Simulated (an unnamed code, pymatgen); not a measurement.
# Simulating diffraction from AgB

Aim: the powder lines of AgB, from the structure by a short script. A made-up structure: cell and coordinates come from a PBE relaxation of a made-up starting structure.

Library: pymatgen 2026.9.24; kinematic powder X-ray diffraction, neutral independent atoms without anomalous dispersion, Lorentz-polarisation factor of an unpolarised beam without monochromator. For the neutron runs: kinematic powder neutron diffraction, constant wavelength, bound coherent scattering lengths of natural elements, Lorentz factor 1/(sin² θ cos θ), nuclear scattering alone.

## Run 1: Fe Kα (mean) X-rays, λ = 1.93735 Å

Contents of run.py:

```python
from pymatgen.analysis.diffraction.xrd import XRDCalculator
from pymatgen.core import Lattice, Structure

s = Structure.from_spacegroup(
    "Imma", Lattice.orthorhombic(3.11022, 6.22334, 6.00761),
    ["Ag", "B"],
    [[0.5, 0.5, 0.5],
     [0, 0.75, 0.71625]], tol=1e-3)
print(s.composition.formula, "|", len(s), "sites | density %.3f g/cm^3" % s.density)
calc = XRDCalculator(wavelength="FeKa", debye_waller_factors={"Ag": 0.65, "B": 1.05})
pat = calc.get_pattern(s, two_theta_range=(5, 75))
print("two_theta,d_spacing,intensity,reflections")
for tt, d, i, hkls in zip(pat.x, pat.d_hkls, pat.y, pat.hkls):
    if i < 0.5:
        continue
    print(f"{tt:.3f},{d:.4f},{i:.2f}," + " ".join("(" + " ".join(map(str, h["hkl"])) + ")x%d" % h["multiplicity"] for h in hkls))
```

```console
$ python run.py
```

```text
Ag4 B4 | 8 sites | density 6.779 g/cm^3
two_theta,d_spacing,intensity,reflections
25.901,4.3223,2.56,(0 1 1)x4
36.276,3.1117,61.94,(0 2 0)x2
37.626,3.0038,57.03,(0 0 2)x2
41.062,2.7620,100.00,(1 0 1)x4
53.260,2.1611,53.25,(0 2 2)x4
55.932,2.0656,83.63,(1 2 1)x8
70.244,1.6837,21.26,(1 0 3)x4
```

Time and hardware: 1.2 s on 4 threads of Intel(R) Xeon(R) Platinum 8375C CPU @ 2.90GHz (Ice Lake) (shared host), peak memory 0.21 GiB.

7 lines are printed; the strongest is 101 at 41.06° (d = 2.762 Å).

## Run 2

Contents of POSCAR:

```
sample
1.0
    3.1102170200     0.0000000000     0.0000000000
    0.0000000000     6.2233420100     0.0000000000
    0.0000000000     0.0000000000     6.0076107700
Ag B
4 4
Direct
0.50000000 0.50000000 0.50000000
0.00000000 0.50000000 0.00000000
0.00000000 0.00000000 0.00000000
0.50000000 0.00000000 0.50000000
0.00000000 0.75000000 0.71625000
0.50000000 0.75000000 0.78375000
0.50000000 0.25000000 0.21625000
0.00000000 0.25000000 0.28375000
```

run.py:

```python
from pymatgen.analysis.diffraction.xrd import XRDCalculator
from pymatgen.core import Structure

s = Structure.from_file("POSCAR")
print(s.composition.formula, "|", len(s), "sites | density %.3f g/cm^3" % s.density)
calc = XRDCalculator(wavelength="CuKa1", debye_waller_factors={"Ag": -2.0, "B": -2.0})
pat = calc.get_pattern(s, two_theta_range=(0, 75))
print("2theta      d       I   hkl x multiplicity")
for tt, d, i, hkls in zip(pat.x, pat.d_hkls, pat.y, pat.hkls):
    if i >= 0.5:
        print("%7.3f %7.4f %7.2f  " % (tt, d, i) + " ".join("(" + " ".join(map(str, h["hkl"])) + ")x%d" % h["multiplicity"] for h in hkls))
```

```console
$ python run.py
```

```text
Ag4 B4 | 8 sites | density 6.779 g/cm^3
2theta      d       I   hkl x multiplicity
 20.531  4.3223    2.26  (0 1 1)x4
 28.665  3.1117   58.90  (0 2 0)x2
 29.717  3.0038   54.96  (0 0 2)x2
 32.387  2.7620  100.00  (1 0 1)x4
 41.761  2.1611   61.38  (0 2 2)x4
 43.789  2.0656   99.33  (1 2 1)x8
 54.450  1.6837   29.66  (1 0 3)x4
 59.351  1.5558   12.53  (0 4 0)x2
 59.382  1.5551   12.51  (2 0 0)x2
 61.710  1.5019   10.97  (0 0 4)x2
 62.687  1.4808   36.40  (1 2 3)x8
 67.247  1.3911   14.76  (2 2 0)x4
 67.775  1.3815   14.68  (0 4 2)x4
 67.803  1.3810   14.67  (2 0 2)x4
 69.254  1.3556   30.62  (1 4 1)x8
 69.429  1.3526   14.41  (0 2 4)x4
```

Time and hardware: 1.4 s on 4 threads of Intel(R) Xeon(R) Platinum 8375C CPU @ 2.90GHz (Ice Lake), on a shared host, peak memory 0.21 GiB.

What went wrong?

The fault: negative Debye-Waller factor. A negative B lifts high-angle lines and has no physical meaning; in a refinement it flags absorption or a wrong atom type. This output isn't the pattern of the compound under the conditions meant.

## Run 3: neutrons of λ = 1.622 Å (absorption by B left out)

run.py:

```python
from pymatgen.analysis.diffraction.neutron import NDCalculator
from pymatgen.core import Lattice, Structure

s = Structure.from_spacegroup(
    "Imma", Lattice.orthorhombic(3.11022, 6.22334, 6.00761),
    ["Ag", "B"],
    [[0.5, 0.5, 0.5],
     [0, 0.75, 0.71625]], tol=1e-3)
print(s.composition.formula, "|", len(s), "sites | density %.3f g/cm^3" % s.density)
calc = NDCalculator(wavelength=1.622)
pat = calc.get_pattern(s, two_theta_range=(0, 60))
print("2theta      d       I   hkl x multiplicity")
for tt, d, i, hkls in zip(pat.x, pat.d_hkls, pat.y, pat.hkls):
    if i >= 1:
        print("%7.3f %7.4f %7.2f  " % (tt, d, i) + " ".join("(" + " ".join(map(str, h["hkl"])) + ")x%d" % h["multiplicity"] for h in hkls))
```

```console
$ python run.py
```

```text
Ag4 B4 | 8 sites | density 6.779 g/cm^3
2theta      d       I   hkl x multiplicity
 21.629  4.3223   87.65  (0 1 1)x4
 34.150  2.7620   31.65  (1 0 1)x4
 44.081  2.1611  100.00  (0 2 2)x4
 46.234  2.0656   78.88  (1 2 1)x8
 46.822  2.0411    7.41  (1 1 2)x8
 48.862  1.9608   19.46  (0 3 1)x4
 50.357  1.9063   12.53  (0 1 3)x4
 57.589  1.6837   45.69  (1 0 3)x4
```

Run time: 1.2 s on 4 threads of Intel(R) Xeon(R) Platinum 8375C CPU @ 2.90GHz (Ice Lake), with other jobs on the host, peak memory 0.21 GiB.

8 lines are printed; the strongest is 022 at 44.08° (d = 2.161 Å).

**Reading.** The cell of run 1 is orthorhombic, Imma. All indices obey h+k+l=2n, so the lattice is body-centred (I). Further conditions: hk0: k=2n (conditions on zones mark glide planes, those on rows screw axes). Absences alone leave I2mb, Im2a, Imma and Immb; intensities must choose among them.

[Logs are printed without paths, hosts, clocks, repeated set-up lines and the standing remarks that a program may print on its own settings, such as how far it seeks lower states.]

[A formula made up here can match a known compound.]
